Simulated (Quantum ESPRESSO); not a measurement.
# Co K ELNES/XANES of HfCo (Pm-3m) from DFT, part 2 of 3

Aim: the near-edge shape at the Co K edge of HfCo (Pm-3m), and what the core hole does to it.

Quantum ESPRESSO 7.5; X-ray absorption near-edge structure, plane-wave PAW LDA, one-electron final states by a Lanczos continued fraction.

So far. Step 2 (Ground state of the crystal): The mesh shows no gap, so the system is treated as a metal and the core electron is put at the Fermi level (neutral cell). Step 3 (Spectrum without a core hole, Co atom 2): Main maxima below 30 eV (height): 0.9 eV (0.75), 13.5 eV (1.61) and 18.6 eV (1.35). A K edge sees empty p states, which here mix into the lowest empty bands, so that weight starts at the zero.

**6. Supercell with XCH, Co atom 2**

Level of this step: plane-wave PAW DFT, LDA, scalar-relativistic, self-consistent field (Quantum ESPRESSO).

The holes are 5.5 Å apart. The excited electron is kept in the cell, where it fills the lowest empty states and screens the hole.

Contents of scf.in:

```
&control
   calculation='scf', prefix='x', pseudo_dir='../pp', outdir='tmp', tprnfor=.true.
/
&system
   ibrav=0, nat=8, ntyp=3, nbnd=59
   ecutwfc=52, ecutrho=300
   occupations='smearing', smearing='mv', degauss=0.015
   nspin=2
   starting_magnetization(2)=0.30
   starting_magnetization(3)=0.33
/
&electrons
   conv_thr=8.0e-08, electron_maxstep=120
   mixing_beta=0.3, mixing_mode='local-TF'
/
ATOMIC_SPECIES
Hf 1.0 Hf.lda-spn-kjpaw.UPF
Co0 1.0 Co.lda-n-kjpaw-1sch.UPF
Co 1.0 Co.lda-n-kjpaw.UPF
CELL_PARAMETERS angstrom
  3.16400000 3.16400000 3.16400000
  -3.16400000 3.16400000 -3.16400000
  -3.16400000 -3.16400000 3.16400000
ATOMIC_POSITIONS crystal
Hf   0.50000000 0.00000000 0.00000000
Hf   0.50000000 0.50000000 0.50000000
Hf   0.00000000 0.00000000 0.50000000
Hf   0.00000000 0.50000000 0.00000000
Co0  0.00000000 0.00000000 0.00000000
Co   0.00000000 0.50000000 0.50000000
Co   0.50000000 0.00000000 0.50000000
Co   0.50000000 0.50000000 0.00000000
K_POINTS automatic
6 6 6 0 0 0
```

The run is started by

```console
$ OMP_NUM_THREADS=1 mpirun --oversubscribe --bind-to none -np 4 pw.x -nk 4 -in scf.in > scf.out
```

Log:

```text
     [... banner and references ...]
[banner, memory and clock lines left out]
using ibrav=0 with symmetry is DISCOURAGED, use correct ibrav instead

     G-vector sticks info

     bravais-lattice index     =            0
     lattice parameter (alat)  =      10.3561  a.u.
     unit-cell volume          =     854.9998 (a.u.)^3
     number of atoms/cell      =            8
     number of atomic types    =            3
     number of electrons       =        85.00
     number of Kohn-Sham states=           59
     kinetic-energy cutoff     =      52.0000  Ry
     charge density cutoff     =     300.0000  Ry
     scf convergence threshold =      8.0E-08
     mixing beta               =       0.3000
     number of iterations used =            8  local-TF  mixing
     Exchange-correlation= SLA  PZ   NOGX NOGC
                           (   1   1   0   0   0   0   0)

     celldm(1)=  10.356094  celldm(2)=   0.000000  celldm(3)=   0.000000
     celldm(4)=   0.000000  celldm(5)=   0.000000  celldm(6)=   0.000000

     crystal axes: (cart. coord. in units of alat)
               a(1) = (   0.577350   0.577350   0.577350 )
               a(2) = (  -0.577350   0.577350  -0.577350 )
               a(3) = (  -0.577350  -0.577350   0.577350 )

     reciprocal axes: (cart. coord. in units 2 pi/alat)
               b(1) = ( -0.000000  0.866025  0.866025 )
               b(2) = ( -0.866025  0.866025  0.000000 )
               b(3) = ( -0.866025 -0.000000  0.866025 )

     PseudoPot. #1 for Hf:     Pseudo is Projector augmented-wave + core cor, Zval = 12.0

[...]
-15.9405 -15.9405 -15.5497 -15.5497 -15.5497 -15.4826 -15.4623 -15.4623
     6.7191  10.2056  10.2408  10.2408  10.9329  10.9329  10.9329  11.1298
    11.1298  12.3771  12.3771  12.3771  12.6523  12.6523  12.6523  13.4196
    13.4196  13.4196  13.8210  13.8210  14.2574  14.4851  14.4851  14.5634
    15.5405  15.5405  15.5405  15.6369  15.6369  15.6369  15.8754  15.8754
    16.3866  16.3866  16.3866  18.8467  18.8467  18.8467  19.0298  19.0298
    19.0298  20.0398  20.0398

     [... bands of 31 further k-points ...]

     the Fermi energy is    14.8273 ev

!    total energy              =   -3345.14285489 Ry
     total all-electron energy =   -131117.857928 Ry
     estimated scf accuracy    <       0.00000001 Ry
     smearing contrib. (-TS)   =       0.00013778 Ry
     internal energy E=F+TS    =   -3345.14299267 Ry

     The total energy is F=E-TS. E is the sum of the following terms:
     one-electron contribution =     -71.53951738 Ry
     hartree contribution      =     116.00461653 Ry
     xc contribution           =    -295.22860437 Ry
     ewald contribution        =    -555.03026795 Ry
     one-center paw contrib.   =   -2539.34921949 Ry

     total magnetization       =     0.01 Bohr mag/cell
     absolute magnetization    =     0.01 Bohr mag/cell

     convergence has been achieved in  23 iterations

     Forces acting on atoms (cartesian axes, Ry/au):

     atom    1 type  1   force =     0.00000000   -0.00000000   -0.00000000
     atom    2 type  1   force =     0.00000000    0.00000000   -0.00000000
     atom    3 type  1   force =    -0.00000000    0.00000000    0.00000000
[...]
atom    7 type  3   force =    -0.00000000    0.00000000    0.00000000
     atom    8 type  3   force =    -0.00000000    0.00000000    0.00000000

     Total force =     0.000000     Total SCF correction =     0.000000

     XML data file, charge density, pseudopotentials, collected wavefunctions
```

It took 1.8 min on 4 MPI ranks of AMD EPYC 7B13 (Zen 3), shared host; peak memory 0.26 GiB.

Energy with the hole: -1783949.338 eV, cores included.

**7. Spectrum with XCH, Co atom 2**

The Lanczos recursion gives the spectrum without computing empty bands; each polarisation needs a run of its own on the full k mesh. xe0 is set between filled and empty states, and states below it are cut, here at the Fermi level, which holds the excited electron. The file of filecore holds the core orbital, taken from the hole-free data set.

Contents of xspectra.in:

```
&input_xspectra
   calculation='xanes_dipole', edge='K'
   prefix='x', outdir='tmp', xiabs=2, xe0=14.8273
   xonly_plot=.false., x_save_file='xanes.sav'
   xniter=3000, xcheck_conv=20, xerror=0.005
   xcoordcrys=.false., xepsilon(1)=1, xepsilon(2)=0, xepsilon(3)=0
/
&plot
   xnepoint=413, xemin=-10, xemax=45, terminator=.true., cut_occ_states=.true.
   xgamma=0.4
/
&pseudos
   filecore='../Co.wfc'
/
&cut_occ
   cut_desmooth=0.1, cut_stepl=0.05, cut_stepu=0.05, cut_ierror=1e-5
/
5 5 5 0 0 0
```

The run is started by

```console
$ OMP_NUM_THREADS=1 mpirun --oversubscribe --bind-to none -np 4 xspectra.x -nk 4 -in xspectra.in > xspectra.out
```

Log:

```text
     [... banner and references ...]
Reading input_file

     calculation: xanes_dipole

     xepsilon  [cartesian coordinates]:   1.000000   0.000000   0.000000

     xonly_plot: FALSE
        => complete calculation: Lanczos + spectrum plot

     filecore (core-wavefunction file): ../Co.wfc

     main plot parameters:
        cut_occ_states: TRUE
        gamma_mode:  constant
        -> using xgamma [eV]:  0.40
        xemin [eV]: -10.00
        xemax [eV]:  45.00
        xnepoint:  413
        xe0 [eV]:  14.827300 (energy zero read in input file)

     WARNING: variable ef_r is obsolete

                      Reading SCF save directory: x.save

     tmp/x.save/

     Exchange-correlation= PZ
                           (   1   1   0   0   0   0   0)

     G-vector sticks info

                           Getting the Fermi energy

     From SCF save directory (spin polarized work):
        ehomo [eV]:   15.1853 (highest occupied level:max of up and down)
        elumo [eV]:   15.2040 (lowest occupied level:min of up and down)
        ef    [eV]:   15.1853

     -> ef (in eV) will be written in x_save_file

                           Energy zero of the spectrum

     -> ef will NOT be used as energy zero of the spectrum
       (because xe0 read in input file)

     G-vector sticks info

     bravais-lattice index     =            0
     lattice parameter (alat)  =      10.3561  a.u.
     unit-cell volume          =     854.9998 (a.u.)^3
     number of atoms/cell      =            8
     number of atomic types    =            3
     number of electrons       =        85.00
     number of Kohn-Sham states=           59
     kinetic-energy cutoff     =      52.0000  Ry
     charge density cutoff     =     300.0000  Ry
     Exchange-correlation= PZ
                           (   1   1   0   0   0   0   0)

     celldm(1)=  10.356094  celldm(2)=   0.000000  celldm(3)=   0.000000
     celldm(4)=   0.000000  celldm(5)=   0.000000  celldm(6)=   0.000000

     crystal axes: (cart. coord. in units of alat)
               a(1) = (   0.577350   0.577350   0.577350 )
               a(2) = (  -0.577350   0.577350  -0.577350 )
               a(3) = (  -0.577350  -0.577350   0.577350 )

     reciprocal axes: (cart. coord. in units 2 pi/alat)
               b(1) = ( -0.000000  0.866025  0.866025 )
               b(2) = ( -0.866025  0.866025  0.000000 )
               b(3) = ( -0.866025 -0.000000  0.866025 )

     PseudoPot. #1 for Hf:     Pseudo is Projector augmented-wave + core cor, Zval = 12.0

     PseudoPot. #2 for Co:     Pseudo is Projector augmented-wave + core cor, Zval = 10.0

     PseudoPot. #3 for Co:     Pseudo is Projector augmented-wave + core cor, Zval =  9.0

     atomic species   valence    mass     pseudopotential
     Hf               12.00     1.00000     Hf( 1.00)
     Co0              10.00     1.00000     Co( 1.00)
     Co                9.00     1.00000     Co( 1.00)

     Starting magnetic structure
     atomic species   magnetization
     Hf              0.000
     Co0             0.300
     Co              0.330

     48 Sym. Ops., with inversion, found

   Cartesian axes

     site n.     atom                  positions (alat units)
         1        Hf     tau(   1) = (   0.2886751   0.2886751   0.2886751  )
         2        Hf     tau(   2) = (  -0.2886751   0.2886751   0.2886751  )
         3        Hf     tau(   3) = (  -0.2886751  -0.2886751   0.2886751  )
         4        Hf     tau(   4) = (  -0.2886751   0.2886751  -0.2886751  )
         5        Co0    tau(   5) = (   0.0000000   0.0000000   0.0000000  )
         6        Co     tau(   6) = (  -0.5773503   0.0000000   0.0000000  )
         7        Co     tau(   7) = (   0.0000000   0.0000000   0.5773503  )
         8        Co     tau(   8) = (   0.0000000   0.5773503   0.0000000  )

     number of k points=   125  Marzari-Vanderbilt smearing, width (Ry)=  0.0150

     Number of k-points >= 100: set verbosity='high' to print them.

     Dense  grid:    75205 G-vectors     FFT dimensions: (  60,  60,  60)

     Smooth grid:    43227 G-vectors     FFT dimensions: (  48,  48,  48)

     The potential is recalculated from file :
     tmp/x.save/charge-density

     Starting wfcs are   76 atomic wfcs
     Checking if some PAW data can be deallocated...

               Reading core wavefunction file for the absorbing atom

     ../Co.wfc successfully read

                              Attributing the PAW radii
                     for the absorbing atom [units: Bohr radius]

        PAW proj 1: r_paw(l= 0)= 3.30  (1.5*r_cut)
        PAW proj 2: r_paw(l= 0)= 3.30  (1.5*r_cut)
        PAW proj 3: r_paw(l= 1)= 3.30  (1.5*r_cut)
        PAW proj 4: r_paw(l= 1)= 3.30  (1.5*r_cut)
        PAW proj 5: r_paw(l= 2)= 2.70  (1.5*r_cut)
        PAW proj 6: r_paw(l= 2)= 2.70  (1.5*r_cut)

        NB: The calculation will not necessary use all these r_paw values.
            - For a edge in the electric-dipole approximation,
              only the r_paw(l=1) values are used.
            - For a K edge in the electric-quadrupole approximation,
              only the r_paw(l=2) values are used.

            - For a L2 or L3 edge in the electric-quadrupole approximation,

              all projectors (s, p and d) are used.

     init_gipaw_1: projectors nearly linearly dependent:
     ntyp =  1, l/n1/n2 =  1 2 1  0.99844457
     init_gipaw_1: projectors nearly linearly dependent:
     ntyp =  1, l/n1/n2 =  2 2 1  0.99883522

                          Starting XANES calculation
                     in the electric dipole approximation

     Method of calculation based on the Lanczos recursion algorithm
        - STEP 1: Construction of a kpoint-dependent Lanczos basis,
          in which the Hamiltonian is tridiagonal (each 'iter'
          corresponds to the calculation of one more Lanczos vector)
        - STEP 2: Calculation of the cross-section as a continued fraction
          averaged over the k-points.

     ... Begin STEP 1 ...

        Radial transition matrix element(s) used in the calculation of the
        initial vector of the Lanczos basis (|tilde{phi}_abs> normalized)
        | For PAW proj. (l=1) #1: radial matrix element =   0.004316778
        | For PAW proj. (l=1) #2: radial matrix element =   0.008357656

NB: the    63 k-point are not all listed below because npool=  4
        |-------------------------------------------------------------
        ! k-point #     1:  (-0.0000,  0.0000,  0.0000),  0.0080,   1
        |-------------------------------------------------------------
 okvan= T
        |   Norm of the initial Lanczos vector: 0.61124345E-02
        |   Estimated error at iter     20:   1.01790124
        |   Estimated error at iter     40:   0.86887315
        |   Estimated error at iter     60:   0.37840522
        |   Estimated error at iter     80:   0.33078809
        !   => CONVERGED at iter    100 with error=  0.00248095
        |-------------------------------------------------------------
        ! k-point #     2:  (-0.1732, -0.0000,  0.1732),  0.0080,   1
        |-------------------------------------------------------------
 okvan= T
        |   Norm of the initial Lanczos vector: 0.61124317E-02
        |   Estimated error at iter     20:   1.01573524
[...]
!   => CONVERGED at iter    420 with error=  0.00359486
        |-------------------------------------------------------------
     [... 60 further k-points ...]
        ! k-point #    63:  (-0.6928,  0.6928,  0.6928),  0.0080,   1
        |-------------------------------------------------------------
 okvan= T
        |   Norm of the initial Lanczos vector: 0.61124271E-02
[...]
|   Estimated error at iter    320:   0.02052464
        |   Estimated error at iter    340:   0.01684082
        |   Estimated error at iter    360:   0.02939008
        !   => CONVERGED at iter    380 with error=  0.00190869

     Results of STEP 1 successfully written in x_save_file
     x_save_file name:
     ->  xanes.sav
     x_save_file version:  2

     ... End STEP 1 ...

     ... Begin STEP 2 ...

     The spectrum is calculated using the following parameters:
        xe0 [eV]:   14.8273
        the occupied states are elimintate from the spectrum
        xemin [eV]: -10.00
        xemax [eV]:  45.00
        xnepoint:  413
        constant broadening parameter [eV]:    0.400
        Core level energy [eV]:  -7709.
         (from electron binding energy of neutral atoms in X-ray data booklet)

     Cross-section successfully written in xanes.dat

     ... End STEP 2 ...

                                END JOB XSpectra
```

Run time: 2.1 min. Hardware: 4 MPI ranks; peak memory 0.14 GiB; 8.2 min of CPU time.

The Co K spectrum, Co atom 2, excited-electron core hole (neutral cell) (energy from the energy zero of the input (xe0, at the border of filled and empty states); intensity scaled to a mean of 1 over the first 20 eV; folded afterwards to Lorentzian half width 0.67 eV up to 4 eV, rising linearly to 1.75 eV at 25 eV; the points at xe0, where the cut of filled states can leave a spike, are interpolated):

| E (eV) | intensity |
| --- | --- |
| -2.0 | 0.10 |
| -1.0 | 0.17 |
| 0.0 | 0.42 |
| 1.0 | 0.73 |
| 2.0 | 0.66 |
| 3.0 | 0.56 |
| 4.0 | 0.44 |
| 5.0 | 0.41 |
| 6.0 | 0.55 |
| 7.0 | 0.76 |
| 8.0 | 0.72 |
| 9.0 | 0.85 |
| 10.0 | 1.04 |
| 11.0 | 1.21 |
| 12.0 | 1.54 |
| 13.0 | 1.61 |
| 14.0 | 1.55 |
| 15.0 | 1.38 |
| 16.0 | 1.29 |
| 17.0 | 1.25 |
| 18.0 | 1.29 |
| 19.0 | 1.30 |
| 20.0 | 1.28 |
| 21.0 | 1.17 |
| 22.0 | 1.13 |
| 23.0 | 1.10 |
| 24.0 | 1.08 |
| 25.0 | 1.12 |
| 26.0 | 1.18 |
| 27.0 | 1.25 |
| 28.0 | 1.32 |
| 29.0 | 1.39 |
| 30.0 | 1.46 |
| 31.0 | 1.54 |
| 32.0 | 1.58 |

Main maxima below 30 eV (height): 1.2 eV (0.74), 7.2 eV (0.77), 13.0 eV (1.61) and 19.5 eV (1.30). 

The total-energy difference is 7719.50 eV. One term is added: -27.74 eV, since the hole is spin-paired here and a spin-polarised one costs that much less in the free atom (computed apart). The photon energy is then 7691.76 eV. The tabulated edge of the element is 7709 eV. The functional leaves an error in such absolute values: in the free atom LDA prices this hole 16.9 eV below PBE (computed apart), and PBE is itself good to a few eV.

**8. Quadrupole spectrum with XCH, Co atom 2**

Pre-edge features of transition metals can come from s→d transitions, which the dipole operator misses, so the quadrupole term is computed on the same field.

Changed against the first core-hole run: operator from dipole to quadrupole.

Contents of xspectra.in:

```
&input_xspectra
   calculation='xanes_quadrupole', edge='K'
   prefix='x', outdir='tmp', xiabs=2, xe0=14.8273
   xonly_plot=.false., x_save_file='xanes.sav'
   xniter=3000, xcheck_conv=20, xerror=0.005
   xcoordcrys=.false., xepsilon(1)=1, xepsilon(2)=0, xepsilon(3)=0
   xkvec(1)=0, xkvec(2)=1, xkvec(3)=0
/
&plot
   xnepoint=226, xemin=-8, xemax=22, terminator=.true., cut_occ_states=.true.
   xgamma=0.4
/
&pseudos
   filecore='../Co.wfc'
/
&cut_occ
   cut_desmooth=0.1, cut_stepl=0.05, cut_stepu=0.05, cut_ierror=1e-5
/
5 5 5 0 0 0
```

Log:

```text
     [... banner and references ...]
Reading input_file

     calculation: xanes_qyadrupole

     xepsilon  [cartesian coordinates]:   1.000000   0.000000   0.000000

     xonly_plot: FALSE
        => complete calculation: Lanczos + spectrum plot

     filecore (core-wavefunction file): ../Co.wfc

     main plot parameters:
        cut_occ_states: TRUE
        gamma_mode:  constant
        -> using xgamma [eV]:  0.40
        xemin [eV]:  -8.00
        xemax [eV]:  22.00
        xnepoint:  226
        xe0 [eV]:  14.827300 (energy zero read in input file)

[...]
Results of STEP 1 successfully written in x_save_file
     x_save_file name:
     ->  xanes.sav
     x_save_file version:  2

     ... End STEP 1 ...

     ... Begin STEP 2 ...

     The spectrum is calculated using the following parameters:
        xe0 [eV]:   14.8273
        the occupied states are elimintate from the spectrum
        xemin [eV]:  -8.00
        xemax [eV]:  22.00
        xnepoint:  226
        constant broadening parameter [eV]:    0.400
        Core level energy [eV]:  -7709.
         (from electron binding energy of neutral atoms in X-ray data booklet)

     Cross-section successfully written in xanes.dat

     ... End STEP 2 ...

                                END JOB XSpectra
```

It took 2.5 min on 4 MPI ranks; peak memory 0.14 GiB; 9.9 min of CPU time.

Dipole and quadrupole parts on one scale (eps x, k y):

| E (eV) | dipole | quadrupole × 20 |
| --- | --- | --- |
| -3.0 | 0.08 | 0.00 |
| -2.0 | 0.10 | 0.00 |
| -1.0 | 0.17 | 0.01 |
| 0.0 | 0.42 | 0.03 |
| 1.0 | 0.73 | 0.06 |
| 2.0 | 0.66 | 0.11 |
| 3.0 | 0.56 | 0.12 |
| 4.0 | 0.44 | 0.16 |
| 5.0 | 0.41 | 0.07 |
| 6.0 | 0.55 | 0.03 |
| 7.0 | 0.76 | 0.03 |
| 8.0 | 0.72 | 0.03 |
| 9.0 | 0.85 | 0.04 |
| 10.0 | 1.04 | 0.04 |
| 11.0 | 1.21 | 0.03 |
| 12.0 | 1.54 | 0.03 |
| 13.0 | 1.61 | 0.02 |
| 14.0 | 1.55 | 0.03 |
| 15.0 | 1.38 | 0.03 |
| 16.0 | 1.29 | 0.02 |
| 17.0 | 1.25 | 0.02 |
| 18.0 | 1.29 | 0.03 |
| 19.0 | 1.30 | 0.02 |
| 20.0 | 1.28 | 0.02 |
| 21.0 | 1.17 | 0.01 |
| 22.0 | 1.13 | 0.02 |

**9. Reference energy of the supercell**

The cell and mesh change for the next run, so it gets a reference energy of its own.

Contents of scf.in:

```
&control
   calculation='scf', prefix='x', pseudo_dir='../pp', outdir='tmp', tprnfor=.true.
/
&system
   ibrav=0, nat=4, ntyp=2, nbnd=29
   ecutwfc=52, ecutrho=300
   occupations='smearing', smearing='mv', degauss=0.015
   nspin=2
   starting_magnetization(2)=0.33
/
&electrons
   conv_thr=4.0e-08, electron_maxstep=120
   mixing_beta=0.3, mixing_mode='local-TF'
/
ATOMIC_SPECIES
Hf 1.0 Hf.lda-spn-kjpaw.UPF
Co 1.0 Co.lda-n-kjpaw.UPF
CELL_PARAMETERS angstrom
  3.16400000 0.00000000 3.16400000
  0.00000000 3.16400000 3.16400000
  -3.16400000 0.00000000 3.16400000
ATOMIC_POSITIONS crystal
Hf   0.25000000 0.50000000 0.75000000
Hf   0.75000000 0.50000000 0.25000000
Co   0.00000000 0.00000000 0.00000000
Co   0.50000000 0.00000000 0.50000000
K_POINTS automatic
8 8 8 0 0 0
```

The run is started by

```console
$ OMP_NUM_THREADS=1 mpirun --oversubscribe --bind-to none -np 4 pw.x -nk 4 -in scf.in > scf.out
```

Log:

```text
     [... banner and references ...]
[banner, memory and clock lines left out]
Found identity + ( -0.5000  0.0000  0.5000) symmetry
     This is a supercell, fractional translations are disabled
     using ibrav=0 with symmetry is DISCOURAGED, use correct ibrav instead

     G-vector sticks info

     bravais-lattice index     =            0
     lattice parameter (alat)  =       8.4557  a.u.
[...]
Forces acting on atoms (cartesian axes, Ry/au):

     atom    1 type  1   force =    -0.00000000    0.00000000    0.00000000
     atom    2 type  1   force =    -0.00000000   -0.00000000   -0.00000000
     atom    3 type  2   force =     0.00000000   -0.00000000    0.00000000
     atom    4 type  2   force =     0.00000000    0.00000000   -0.00000000

     Total force =     0.000000     Total SCF correction =     0.000000

     XML data file, charge density, pseudopotentials, collected wavefunctions
[key lines of the parts left out:]
!    total energy              =   -1671.32515540 Ry
total magnetization       =     0.15 Bohr mag/cell
the Fermi energy is    14.8248 ev
convergence has been achieved in  23 iterations
```

Run time: 39 s. Hardware: 4 MPI ranks; peak memory 0.14 GiB; 2.6 min of CPU time.

[end of part 2 of 3]

[Banner, clock and machine lines of the logs are left out without a mark of their own.]

[Logs are printed without paths, hosts, clocks, repeated set-up lines and the standing remarks that a program may print on its own settings, such as how far it seeks lower states.]

[Hosts, paths, dates, database ids (printed as entryN), source tags and the programs' standing remarks are cut or masked in the printed files.]

[Lists of maxima count a maximum above −3 eV only where it reaches 4 % of the highest in the window and stands out from its surroundings by 2 % of it (1.5 % where it reaches 55 %); shoulders and weaker maxima are passed over, and of the rest the first, up to two pre-edge ones and the few strongest are named.]
